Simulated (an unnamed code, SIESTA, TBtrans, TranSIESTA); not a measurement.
# Green-function transport: B chain with two Si atoms in line (relaxed at zero bias, lead layers held), part 3 of 5

Which level of theory is enough for the transmission of B chain with two Si atoms in line (relaxed at zero bias, lead layers held)? The current runs along the third cell vector; the first and last atoms are layers of the leads.

SIESTA 5.4.2, the unnamed code, TranSIESTA 5.4.2 and TBtrans 5.4.2; PBE, numerical atomic orbitals (DZP), PseudoDojo norm-conserving files converted to PSML; other levels are named step by step (the session's first sound run).

So far, transmission at the Fermi level: step 3 (the same cell by plane waves) 1.98.

### Step 5. The junction at zero bias, case PBE, DZP

This step: PBE, numerical atomic orbitals (DZP), PseudoDojo norm-conserving files converted to PSML; open system by non-equilibrium Green functions (TranSIESTA 5.4.2).

System of this step: B chain with two Si atoms in line as built, then relaxed. The cell holds 16 atoms: 14 B and 2 Si. Cell: a = 9.000 Å, b = 9.000 Å, c = 26.075 Å, α = 90.0°, β = 90.0°, γ = 90.0°. Regions: left electrode layer, 5 atoms (5 B); scattering region, 6 atoms (4 B and 2 Si); right electrode layer, 5 atoms (5 B). Vacuum lies along a and b. The structure's axis is c.

Now the junction itself. A periodic cycle gives a start, then the density is found from Green functions with open boundaries, summed on a complex contour that starts below the deepest valence shell.

DEV.fdf reads:

```
SystemLabel DEV
NumberOfAtoms 16
NumberOfSpecies 2
%block ChemicalSpeciesLabel
  1 5 B
  2 14 Si
%endblock ChemicalSpeciesLabel
LatticeConstant 1.0 Ang
%block LatticeVectors
  9.000000 0.000000 0.000000
  0.000000 9.000000 0.000000
  0.000000 0.000000 26.074800
%endblock LatticeVectors
AtomicCoordinatesFormat Ang
%block AtomicCoordinatesAndAtomicSpecies
  4.500000 4.500000 0.775000 1
  4.500000 4.500000 2.325000 1
  4.500000 4.500000 3.875000 1
  4.500000 4.500000 5.425000 1
  4.500000 4.500000 6.975000 1
  4.500000 4.500000 8.559512 1
  4.500000 4.500000 10.129823 1
  4.500000 4.500000 11.974135 2
  4.500000 4.500000 14.100650 2
  4.500000 4.500000 15.944968 1
  4.500000 4.500000 17.515280 1
  4.500000 4.500000 19.099800 1
  4.500000 4.500000 20.649800 1
  4.500000 4.500000 22.199800 1
  4.500000 4.500000 23.749800 1
  4.500000 4.500000 25.299800 1
%endblock AtomicCoordinatesAndAtomicSpecies
XC.Functional GGA
XC.Authors PBE
PAO.BasisSize DZP
PAO.EnergyShift 0.01 Ry
PAO.SplitNorm 0.15
Mesh.Cutoff 250 Ry
ElectronicTemperature 300 K
Spin non-polarized
MaxSCFIterations 200
SCF.MustConverge true
SCF.DM.Tolerance 0.002
SCF.H.Tolerance 0.03 eV
TS.SCF.DM.Tolerance 0.0001
TS.SCF.H.Tolerance 2.205e-04 Ry
SCF.Mixer.Method Pulay
SCF.Mixer.Weight 0.1
SCF.Mixer.History 10
WriteMullikenPop 1
%block kgrid.MonkhorstPack
  1 0 0 0.0
  0 1 0 0.0
  0 0 6 0.0
%endblock kgrid.MonkhorstPack
%block TS.Elecs
  Left
  Right
%endblock TS.Elecs
%block TS.Elec.Left
  HS ELEC.TSHS
  DM-init bulk
  chemical-potential Left
  semi-inf-direction -A3
  electrode-position 1
  bulk true
  Eta 0.0001 eV
  Out-of-core true
  tbt.Out-of-core false
%endblock TS.Elec.Left
%block TS.Elec.Right
  HS ELEC.TSHS
  DM-init bulk
  chemical-potential Right
  semi-inf-direction +A3
  electrode-position end -1
  bulk true
  Eta 0.0001 eV
  Out-of-core true
  tbt.Out-of-core false
%endblock TS.Elec.Right
%block TS.ChemPots
  Left
  Right
%endblock TS.ChemPots
%block TS.ChemPot.Left
  mu V/2
  contour.eq
    begin
      C-Left
      T-Left
    end
%endblock TS.ChemPot.Left
%block TS.Contour.C-Left
  part circle
  from -30.0 eV + V/2 to -10 kT + V/2
  points 25
  method g-legendre
%endblock TS.Contour.C-Left
%block TS.Contour.T-Left
  part tail
  from prev to inf
  points 10
  method g-fermi
%endblock TS.Contour.T-Left
%block TS.ChemPot.Right
  mu -V/2
  contour.eq
    begin
      C-Right
      T-Right
    end
%endblock TS.ChemPot.Right
%block TS.Contour.C-Right
  part circle
  from -30.0 eV - V/2 to -10 kT - V/2
  points 25
  method g-legendre
%endblock TS.Contour.C-Right
%block TS.Contour.T-Right
  part tail
  from prev to inf
  points 10
  method g-fermi
%endblock TS.Contour.T-Right
TS.Elecs.Neglect.Principal true
TS.Contours.Eq.Pole 2.5 eV
%block TS.Contours.nEq
  neq
%endblock TS.Contours.nEq
%block TS.Contour.nEq.neq
  part line
  from -|V|/2 - 5 kT to |V|/2 + 5 kT
  delta 0.02 eV
  method mid-rule
%endblock TS.Contour.nEq.neq
SaveElectrostaticPotential true
DM.UseSaveDM true
SolutionMethod transiesta
TS.Voltage 0 eV
TS.SCF.dQ.Converge false
TS.Contours.nEq.Eta 0.005 eV
```

Command:

```
> OMP_NUM_THREADS=1 mpirun -n 2 siesta DEV.fdf > dzp.scf0.out
```

Log:

```text
[set-up: chosen lines alone; mixer, timer, moment and ruler lines and repeats of a warning are left out throughout]
                           *  WELCOME TO SIESTA  *
reinit: Reading from file DEV.fdf
reinit: System Label: DEV
# WARNING: This information might be incomplete!
siesta: System type = chain
initatomlists: Number of atoms, orbitals, and projectors:     16   208   148
redata: Spin configuration                          = none
redata: Mesh Cutoff                                 =   250.0000 Ry
redata: Max. number of SCF Iter                     =      200
Total number of electrons:    50.000000
siesta: k-grid: Number of k-points = 4
ts: Voltage                                         =    0.0000 Volts
ts: Electronic temperature                          =  300.000000 K
ts: Solution method                                 =    BTD
ts:           >> Electrodes <<
ts: >> Left
ts:   Semi-infinite direction for electrode         = negative wrt. E3
ts:   Chemical shift                                =    0.000000 eV
ts:   Electronic temperature                        =  300.000000 K
ts:   Bulk H, S in electrode region                 =    T
ts: >> Right
ts:   Semi-infinite direction for electrode         = positive wrt. E3
ts:   Chemical shift                                =    0.000000 eV
ts:   Electronic temperature                        =  300.000000 K
ts:   Bulk H, S in electrode region                 =    T
ts:            >> Residual contour <<
ts:    Number of poles                              =   16
ts:          >> Equilibrium contour <<
 Left principal cell is perfect!
 Right principal cell is perfect!
Attempting to read DM, EDM from TSDE file... Failed...
Attempting to read DM from file... Failed...
transiesta: Initialization run using siesta
InitMesh: MESH = 90 x 90 x 250 = 2025000
InitMesh: Mesh cutoff (required, used) =   250.000   254.062 Ry
[...]
iscf     Eharris(eV)        E_KS(eV)     FreeEng(eV)     dDmax    Ef(eV) dHmax(eV)
   scf:    1    -1207.668372    -1275.546652    -1275.583120  1.957556 -6.344195 30.846793
   scf:    2    -1178.153842    -1285.006489    -1285.026265  0.316322 -6.928132 29.168747
   scf:    3    -1322.956209    -1315.449963    -1315.464572  0.059967 -6.497582  6.600661
   scf:    4    -1316.910049    -1316.383594    -1316.397515  0.018941 -6.350876  4.295578
   scf:    5    -1317.136708    -1316.814918    -1316.828533  0.018472 -6.098670  2.727584
   scf:    6    -1317.444710    -1317.192607    -1317.206080  0.032043 -5.587207  1.043417
   scf:    7    -1317.269129    -1317.245897    -1317.259331  0.009270 -5.459512  0.166780
   scf:    8    -1317.250198    -1317.249246    -1317.262719  0.002271 -5.471997  0.061326
   scf:    9    -1317.250154    -1317.249838    -1317.263314  0.000888 -5.476770  0.056758
   scf:   10    -1317.248442    -1317.249501    -1317.262982  0.002371 -5.492578  0.085917
   scf:   11    -1317.249450    -1317.249475    -1317.262957  0.000014 -5.492522  0.086938
   scf:   12    -1317.250353    -1317.250400    -1317.263864  0.001867 -5.503286  0.034322
   scf:   13    -1317.250499    -1317.250498    -1317.263967  0.000343 -5.506252  0.005442
SCF Convergence by DM+H criterion
max |DM_out - DM_in|         :     0.0003428541
max |H_out - H_in|      (eV) :     0.0054416196
SCF cycle converged after 13 iterations
[...]
*  WELCOME TO TRANSIESTA  *
[...]
transiesta: Initializing bulk DM in electrodes.
[...]
transiesta: Charge distribution, target =     50.00000
Total charge                  [Q]  :     49.97863
Device                        [D]  :     18.52428
Left                          [E1] :    13.66241
Left                 / device [C1] :     1.39597
Right                         [E2] :    13.66241
Right                / device [C2] :     1.39597
Other                         [O]  :      1.33759
Excess charge                [dQ]  : -2.13676E-02
ts-q:         D        E1        C1        E2        C2         dQ
ts-q:    18.543    13.662     1.439    13.662     1.439  0.835E-01
[...]
iscf     Eharris(eV)        E_KS(eV)     FreeEng(eV)     dDmax    Ef(eV) dHmax(eV)
ts-scf:    1    -1833.619432    -1832.129654    -1832.129654  0.083457 -5.506252  0.562473
ts-q:    18.363    13.662     1.383    13.662     1.383 -0.210E+00
ts-scf:    2    -1825.527462    -1828.951523    -1828.951523  0.106291 -5.506252  0.944698
ts-q:    18.513    13.662     1.415    13.662     1.415  0.453E-02
ts-scf:    3    -1833.236260    -1831.111627    -1831.111627  0.054621 -5.506252  0.130849
ts-q:    18.498    13.662     1.411    13.662     1.411 -0.165E-01
ts-scf:    4    -1830.757936    -1830.936924    -1830.936924  0.005281 -5.506252  0.042074
ts-q:    18.494    13.662     1.409    13.662     1.409 -0.264E-01
ts-scf:    5    -1830.713209    -1830.826078    -1830.826078  0.003947 -5.506252  0.034951
ts-q:    18.494    13.662     1.408    13.662     1.408 -0.284E-01
ts-scf:    6    -1830.823094    -1830.824793    -1830.824793  0.002799 -5.506252  0.031617
ts-q:    18.494    13.662     1.408    13.662     1.407 -0.288E-01
ts-scf:    7    -1830.824338    -1830.824638    -1830.824638  0.001962 -5.506252  0.038077
ts-q:    18.495    13.662     1.407    13.662     1.407 -0.293E-01
ts-scf:    8    -1830.833198    -1830.828995    -1830.828995  0.002755 -5.506252  0.013038
ts-q:    18.497    13.662     1.409    13.662     1.409 -0.231E-01
ts-scf:    9    -1830.954984    -1830.891450    -1830.891450  0.002199 -5.506252  0.021689
ts-q:    18.492    13.662     1.406    13.662     1.406 -0.336E-01
ts-scf:   10    -1830.635114    -1830.764403    -1830.764403  0.004933 -5.506252  0.036753
ts-q:    18.495    13.662     1.408    13.662     1.408 -0.272E-01
ts-scf:   11    -1830.918518    -1830.840897    -1830.840897  0.002836 -5.506252  0.001712
ts-q:    18.495    13.662     1.408    13.662     1.408 -0.269E-01
ts-scf:   12    -1830.848342    -1830.844589    -1830.844589  0.000123 -5.506252  0.000200
ts-q:    18.495    13.662     1.408    13.662     1.408 -0.269E-01
ts-scf:   13    -1830.844973    -1830.844779    -1830.844779  0.000013 -5.506252  0.000174
SCF Convergence by DM+H criterion
max |DM_out - DM_in|         :     0.0000126857
max |H_out - H_in|      (eV) :     0.0001735400
     Q(TS) - Q(dev)          :    -0.0268682823
SCF cycle converged after 13 iterations
[...]
siesta: E_KS(eV) =            -1317.1096
[...]
Max    0.905867    constrained
[...]
Max    0.139551    constrained
[...]
transiesta: Charge distribution, target =     50.00000
Total charge                  [Q]  :     49.97313
Device                        [D]  :     18.49544
Left                          [E1] :    13.66241
Left                 / device [C1] :     1.40764
Right                         [E2] :    13.66241
Right                / device [C2] :     1.40764
Other                         [O]  :      1.33759
Excess charge                [dQ]  : -2.68683E-02
[...]
siesta: Final energy (eV):
siesta:  Band Struct. =    -475.903322
siesta:       Kinetic =     751.882375
siesta:       Hartree =    1346.436252
siesta:         Edftu =       0.000000
siesta:       Eso     =       0.000000
siesta:    Ext. field =       0.000000
siesta:         Exch. =    -458.122271
siesta:         Corr. =     -51.558518
siesta:     Bulk bias =       0.000000
siesta:   Exch.-corr. =    -509.680788
siesta:  Ion-electron =   -3336.992791
siesta:       Ion-ion =     431.245327
siesta:       Ekinion =       0.000000
siesta: D3 dispersion =       0.000000
siesta:         Total =   -1317.109625
ts:         E-dN  =       0.000000
ts:     Band Stru =    -210.833153
ts:       Kinetic =     280.750835
ts:      Ion-elec =   -3379.596405
ts:         Total =   -1830.844779
siesta:         Fermi =      -5.506252
siesta: Atomic forces (eV/Ang):
siesta:      1    0.000000    0.000000    0.004684
siesta:      2    0.000000   -0.000000    0.004588
siesta:      3   -0.000000   -0.000000   -0.006579
siesta:      4   -0.000000   -0.000000   -0.054061
siesta:      5    0.000000    0.000000    0.905679
siesta:      6   -0.000000   -0.000000    0.139551
siesta:      7    0.000000    0.000000   -0.008665
siesta:      8   -0.000000   -0.000000   -0.016397
siesta:      9    0.000000    0.000000    0.016553
siesta:     10   -0.000000   -0.000000    0.008577
siesta:     11    0.000000    0.000000   -0.139398
siesta:     12    0.000000   -0.000000   -0.905867
siesta:     13    0.000000   -0.000000    0.054046
siesta:     14    0.000000    0.000000    0.006574
siesta:     15    0.000000    0.000000   -0.004594
siesta:     16   -0.000000    0.000000   -0.004690
siesta: ----------------------------------------
siesta:    Tot   -0.000000   -0.000000    0.000000
[...]
WARNING: BASIS_ENTHALPY and BASIS_HARRIS_ENTHALPY files are deprecated. They will be removed in future releases.
[...]
Mulliken Atomic Populations:
Atom #   charge [q] valence [e]  Species
     1     0.000000    3.000000  B
     2     0.000001    2.999999  B
     3    -0.000403    3.000403  B
     4    -0.015052    3.015052  B
     5    -0.019572    3.019572  B
     6    -0.014727    3.014727  B
     7     0.056798    2.943202  B
     8     0.006386    3.993614  Si
     9     0.006387    3.993613  Si
    10     0.056798    2.943202  B
    11    -0.014725    3.014725  B
    12    -0.019570    3.019570  B
    13    -0.015053    3.015053  B
    14    -0.000403    3.000403  B
    15     0.000001    2.999999  B
    16    -0.000000    3.000000  B
--------------------
 Total     0.026868
[...]
dhscf: Vacuum level (max, mean) =   -0.146577   -0.257175 eV
[...]
Job completed
Job completed
```

This step gave:

- orbitals: 208
- excess charge of the open region: -0.0269 e

The open region is not held to a fixed charge; it ends 0.027 electron under neutrality, which is small.

### Step 6. Transmission at zero bias, case PBE, DZP

This step: PBE, numerical atomic orbitals (DZP), PseudoDojo norm-conserving files converted to PSML; open system by non-equilibrium Green functions (TBtrans 5.4.2).

T(E) comes from the Green function of the saved Hamiltonian with both leads attached, energy by energy.

TBT.fdf reads:

```
TS.Voltage 0 eV
%block TBT.k
  1 0 0 0.0
  0 1 0 0.0
  0 0 1 0.0
%endblock TBT.k
%block TBT.Contour.line
  from -2.0125 eV to 2.0125 eV
  delta 0.025 eV
  method mid-rule
%endblock TBT.Contour.line
TBT.T.Bulk true
TBT.DOS.Gf true
TBT.T.Eig 3
TBT.Elecs.Eta 0.0001 eV
TBT.DOS.A true
TBT.Current.Orb true
%include DEV.fdf
```

Command:

```
> OMP_NUM_THREADS=1 mpirun -n 2 tbtrans TBT.fdf > dzp.tbt0.out
```

Log:

```text
[set-up: chosen lines alone; mixer, timer, moment and ruler lines and repeats of a warning are left out throughout]
                           *  WELCOME TO TBtrans  *
reinit: Reading from file TBT.fdf
reinit: System Label: DEV
tbt: Number of transport k-points = 1
tbt: Electronic temperature (reference)             =  300.0000 K
tbt: No applied bias
tbt:           >> Electrodes <<
tbt: >> Left
tbt:   Chemical shift                               =    0.000000 eV
tbt:   Electronic temperature                       =  300.000000 K
tbt:   Electrode self-energy imaginary Eta          =  0.1000E-03 eV
tbt: >> Right
tbt:   Chemical shift                               =    0.000000 eV
tbt:   Electronic temperature                       =  300.000000 K
tbt:   Electrode self-energy imaginary Eta          =  0.1000E-03 eV
ts:              >> TBtrans contour <<
 Left principal cell is perfect!
 Right principal cell is perfect!
Region (6): [A]-device
  [ 6 -- 11 ]
  [ 1 -- 5 ]
  [ 6 -- 9 ]
  [ 12 -- 16 ]
  [ 8 -- 11 ]
Region (3): [TRI] device region
tbt: Estimated file size of DEV.TBT.nc: 3.415 MB
[...]
Currents (ensure entire Fermi function window):
Left -> Right, V [V] / I [A]:  0.00000     V /  0.00000     A
Left -> Right, V [V] / P [W]:  0.00000     V /  0.00000     W
```

This step gave:

```
transmission at the Fermi level : 1.977
open channels of the lead       : 1.999
conductance                     : 1.978 G₀
thermopower                     : -0.1195 μV/K
```

One spin; set to 0 where a lead has no channel. Table of transmission by energy, zero at the Fermi level:

| energy (eV) | transmission |
| --- | --- |
| -2.000 | 0 |
| -1.900 | 0 |
| -1.800 | 0 |
| -1.700 | 0 |
| -1.600 | 0 |
| -1.500 | 0 |
| -1.400 | 0 |
| -1.300 | 0 |
| -1.200 | 0 |
| -1.100 | 0 |
| -1.000 | 0 |
| -0.900 | 0.664 |
| -0.800 | 1.60 |
| -0.700 | 1.90 |
| -0.600 | 1.99 |
| -0.500 | 2.00 |
| -0.400 | 1.99 |
| -0.300 | 1.98 |
| -0.200 | 1.98 |
| -0.100 | 1.98 |
| 0.000 | 1.98 |
| 0.100 | 1.98 |
| 0.200 | 1.99 |
| 0.300 | 1.99 |
| 0.400 | 2.00 |
| 0.500 | 2.00 |
| 0.600 | 2.00 |
| 0.700 | 2.00 |
| 0.800 | 2.00 |
| 0.900 | 1.99 |
| 1.000 | 1.99 |
| 1.100 | 1.98 |
| 1.200 | 1.97 |
| 1.300 | 1.97 |
| 1.400 | 1.96 |
| 1.500 | 1.96 |
| 1.600 | 1.96 |
| 1.700 | 1.96 |
| 1.800 | 1.95 |
| 1.900 | 1.96 |
| 2.000 | 1.96 |

Mulliken DOS an atom, one spin over height of the atomic layer and energy from the Fermi level.

log10 of the mean of each cell in states/eV. Values, 12 rows by 6 columns:
```
-0.9 -0.8 -0.7 -0.7 -0.8 -0.9
-0.9 -0.8 -0.7 -0.7 -0.8 -0.9
-0.8 -0.7 -0.7 -0.7 -0.7 -0.8
-0.8 -0.7 -0.6 -0.6 -0.7 -0.8
-0.7 -0.7 -0.6 -0.6 -0.7 -0.7
-0.7 -0.7 -0.5 -0.5 -0.7 -0.7
-0.6 -0.6 -0.5 -0.5 -0.6 -0.6
-0.4 -0.4 -0.5 -0.5 -0.4 -0.4
-0.4 -0.5 -0.6 -0.6 -0.5 -0.4
-1.3 -0.9 -0.5 -0.5 -0.9 -1.3
-3.9 -4.3 -4.4 -4.4 -4.3 -3.9
-4.0 -4.4 -5.1 -5.1 -4.4 -4.0
```
Columns: height of the atomic layer (Å) from 8.56 to 17.5 (not evenly spaced); rows upwards: energy from the Fermi level (eV) from -2 to 2.

One spin. Open channels of the lead against energy, zero at the Fermi level:

| energy (eV) | open channels of the lead |
| --- | --- |
| -1.000 | 1.7e-7 |
| -0.800 | 2.00 |
| -0.600 | 2.00 |
| -0.400 | 2.00 |
| -0.200 | 2.00 |
| 0.000 | 2.00 |
| 0.200 | 2.00 |
| 0.400 | 2.00 |
| 0.600 | 2.00 |
| 0.800 | 2.00 |
| 1.000 | 2.00 |
| 1.200 | 2.00 |
| 1.400 | 2.00 |
| 1.600 | 2.00 |
| 1.800 | 2.00 |
| 2.000 | 2.00 |

The density of states, device has structure finer than the step of the table below, so its rows give means over 0.2 eV, whole bins alone (the curve runs from -2 to 2 eV). Peaks (eV: height): -1.20: 8.45, -0.80: 2.79.

One spin; device region. Table of density of states, device by energy, zero at the Fermi level; means over each step:

| energy (eV) | density of states, device (states/eV) |
| --- | --- |
| -1.4 | 5.8e-4 |
| -1.2 | 1.06 |
| -1.0 | 0.274 |
| -0.8 | 2.66 |
| -0.6 | 2.41 |
| -0.4 | 1.96 |
| -0.2 | 1.67 |
| 0.0 | 1.51 |
| 0.2 | 1.41 |
| 0.4 | 1.34 |
| 0.6 | 1.28 |
| 0.8 | 1.22 |
| 1.0 | 1.16 |
| 1.2 | 1.10 |
| 1.4 | 1.05 |
| 1.6 | 1.00 |
| 1.8 | 0.970 |

The eigenchannel transmission by energy, zero at the Fermi level:

| energy (eV) | channel 1 | channel 2 | channel 3 |
| --- | --- | --- | --- |
| -2.000 | 1.9e-10 | 4.3e-11 | 3.3e-13 |
| -1.800 | 1.8e-10 | 1.3e-11 | 3.6e-13 |
| -1.600 | 1.8e-10 | 5.5e-12 | 4.0e-12 |
| -1.400 | 1.8e-10 | 9.9e-11 | 9.9e-11 |
| -1.200 | 3.8e-5 | 3.8e-5 | 1.8e-10 |
| -1.000 | 6.0e-8 | 6.0e-8 | 1.8e-10 |
| -0.800 | 0.802 | 0.802 | 1.8e-10 |
| -0.600 | 0.993 | 0.993 | 1.8e-10 |
| -0.400 | 0.997 | 0.997 | 1.8e-10 |
| -0.200 | 0.989 | 0.989 | 1.8e-10 |
| 0.000 | 0.989 | 0.989 | 1.8e-10 |
| 0.200 | 0.994 | 0.994 | 1.7e-10 |
| 0.400 | 0.998 | 0.998 | 1.7e-10 |
| 0.600 | 1.000 | 1.000 | 1.7e-10 |
| 0.800 | 0.998 | 0.998 | 1.7e-10 |
| 1.000 | 0.993 | 0.993 | 1.7e-10 |
| 1.200 | 0.987 | 0.987 | 1.7e-10 |
| 1.400 | 0.982 | 0.982 | 1.7e-10 |
| 1.600 | 0.979 | 0.979 | 1.7e-10 |
| 1.800 | 0.977 | 0.977 | 1.7e-10 |
| 2.000 | 0.978 | 0.978 | 1.7e-10 |

The conductance is 1.98 G0. The largest eigenchannels at the Fermi level pass 0.99 and 0.99. By hand: With G0 = 2e²/h = 77.48 µS, G = 1.98 × 77.48 µS = 153 µS, a resistance of 6.53 kΩ.

### Step 7. Self-consistent junction, 0 V, case basis SZ

This step: PBE, numerical atomic orbitals (SZ), PseudoDojo norm-conserving files converted to PSML; open system by non-equilibrium Green functions (TranSIESTA 5.4.2).

Changed here: basis SZ. A smaller basis is cheaper as a rule and a larger one more complete; the conductance shows what that is worth. The electrode was run again at this level first.

DEV.fdf, as its differences from that of step 5:

```diff
@@ -34,3 +34,3 @@
 XC.Authors PBE
-PAO.BasisSize DZP
+PAO.BasisSize SZ
 PAO.EnergyShift 0.01 Ry
```

Command:

```
> OMP_NUM_THREADS=1 mpirun -n 2 siesta DEV.fdf > sz.scf0.out
```

Log:

```text
[...]
initatomlists: Number of atoms, orbitals, and projectors:     16    64   148
siesta: k-grid: Number of k-points = 4
ts: Voltage                                         =    0.0000 Volts
Attempting to read DM, EDM from TSDE file... Failed...
Attempting to read DM from file... Failed...
InitMesh: MESH = 90 x 90 x 250 = 2025000
[...]
iscf     Eharris(eV)        E_KS(eV)     FreeEng(eV)     dDmax    Ef(eV) dHmax(eV)
[...]
ts-scf:    7    -1767.778139    -1767.791307    -1767.791307  0.000290 -7.095026  0.006368
[...]
ts-q:    18.676    13.738     1.252    13.738     1.252 -0.836E-01
ts-scf:   10    -1767.793512    -1767.795232    -1767.795232  0.000085 -7.095026  0.000113
[...]
SCF Convergence by DM+H criterion
max |DM_out - DM_in|         :     0.0000851735
max |H_out - H_in|      (eV) :     0.0001133107
     Q(TS) - Q(dev)          :    -0.0836267270
SCF cycle converged after 10 iterations
Total charge                  [Q]  :     49.91637
Excess charge                [dQ]  : -8.36267E-02
siesta:         Total =   -1303.238884
siesta:         Fermi =      -7.095026
dhscf: Vacuum level (max, mean) =    0.010679   -0.218807 eV
Job completed
```

The open region is not held to a fixed charge; it ends 0.084 electron under neutrality, which can shift levels.

(Continued in part 4 of 5.)

[Logs are printed without paths, hosts, clocks, repeated set-up lines and the standing remarks that a program may print on its own settings, such as how far it seeks lower states.]

[Hosts, paths, dates, database ids (printed as entryN), source tags and the programs' standing remarks are cut or masked in the printed files.]

[The hand estimate by Mott's formula is printed only where it lies within 25 % of the full integral.]
